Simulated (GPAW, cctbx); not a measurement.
# Reading charge transfer from structure factors

MnO, Fm-3m (no. 225), a = 4.4496 Å, b = 4.4496 Å, c = 4.4496 Å, α = 90.00°, β = 90.00°, γ = 90.00°.

| atom | mult. | x | y | z |
| --- | --- | --- | --- | --- |
| Mn1 | 4 | 0 | 0 | 0 |
| O1 | 4 | 1/2 | 0 | 0 |

The structure was built from the rock-salt structure type, with a starting volume within about 10 % of a database entry's, and then relaxed; it need not be the stable form.

Absolute values of the static structure factors of the conventional cell from DFT (PBE, GPAW) against free spherical atoms, in electrons:

```
hkl  d (Å)  free atoms  crystal
111  2.569       53.78    53.09
020  2.225       93.10    94.43
022  1.573       76.27    76.72
131  1.342       41.80    42.16
222  1.284       65.58    65.67
040  1.112       58.09    58.20
133  1.021       34.61    34.73
042  0.995       52.62    52.61
242  0.908       48.48    48.44
```

**Question.** Which way does charge move, and which reflections show it best?

Project each element's phase sum on the total phase. |F| rises if density moves to atoms that scatter in phase and falls if it moves to atoms that scatter against it; the rule is for low angles, since changes of shape take over beyond. Where all elements are in phase the terms compete, and the compactness of the donor's and the acceptor's density matters too.

| hkl | Mn in phase | O in phase | change (e) | (%) |
| --- | --- | --- | --- | --- |
| 111 | +4.0 | -4.0 | -0.69 | -1.3 |
| 020 | +4.0 | +4.0 | +1.34 | +1.4 |
| 022 | +4.0 | +4.0 | +0.45 | +0.6 |
| 131 | +4.0 | -4.0 | +0.35 | +0.8 |
| 222 | +4.0 | +4.0 | +0.09 | +0.1 |
| 040 | +4.0 | +4.0 | +0.10 | +0.2 |
| 133 | +4.0 | -4.0 | +0.12 | +0.4 |
| 042 | +4.0 | +4.0 | 0.00 | 0.0 |

Low-angle reflections that set elements apart and change by more than 0.05 e: 111. The sign fits a gain of density on O and a loss on Mn. The best witness is 111, -1.3 %, where O enters with -4.0. The real-space density agrees: Voronoi charges Mn +0.26, O -0.26 e. The shortest bond, Mn–O, has Δρ = +0.01 e/Å³ at its midpoint, low for a shared bond; with the charge transfer this is a polar contact. Limits: a ferromagnetic start is the only order tried, and the real ground state may be antiferromagnetic or insulating; no Hubbard U on Mn.

What the underlying runs cost (MnO), on shared hosts:

| program | run | level | atoms | k-mesh | cutoff | hardware | wall time |
| --- | --- | --- | --- | --- | --- | --- | --- |
| GPAW | relaxation | PBE, spin-polarised | 2 | 6×6×6 | 900 eV | 4 MPI ranks of Arm Neoverse N1 | 48 s |
| GPAW | SCF and density | PBE, spin-polarised | 2 | 7×7×7 | 550 eV | 4 MPI ranks of Arm Neoverse N1 | 21 s |
| cctbx | structure factors | – | – | – | – | 1 thread of Arm Neoverse N1 | 0.57 s |

Each time is that of one step. Some steps read the files of earlier runs, which need not all be listed here.

[Outputs are excerpts: Python notices, other lines and further rows are left out; steps that failed or that the build refused (PBEsol, TPSS) are not shown.]

[Logs are printed without paths, hosts, clocks, repeated set-up lines and the standing remarks that a program may print on its own settings, such as how far it seeks lower states.]
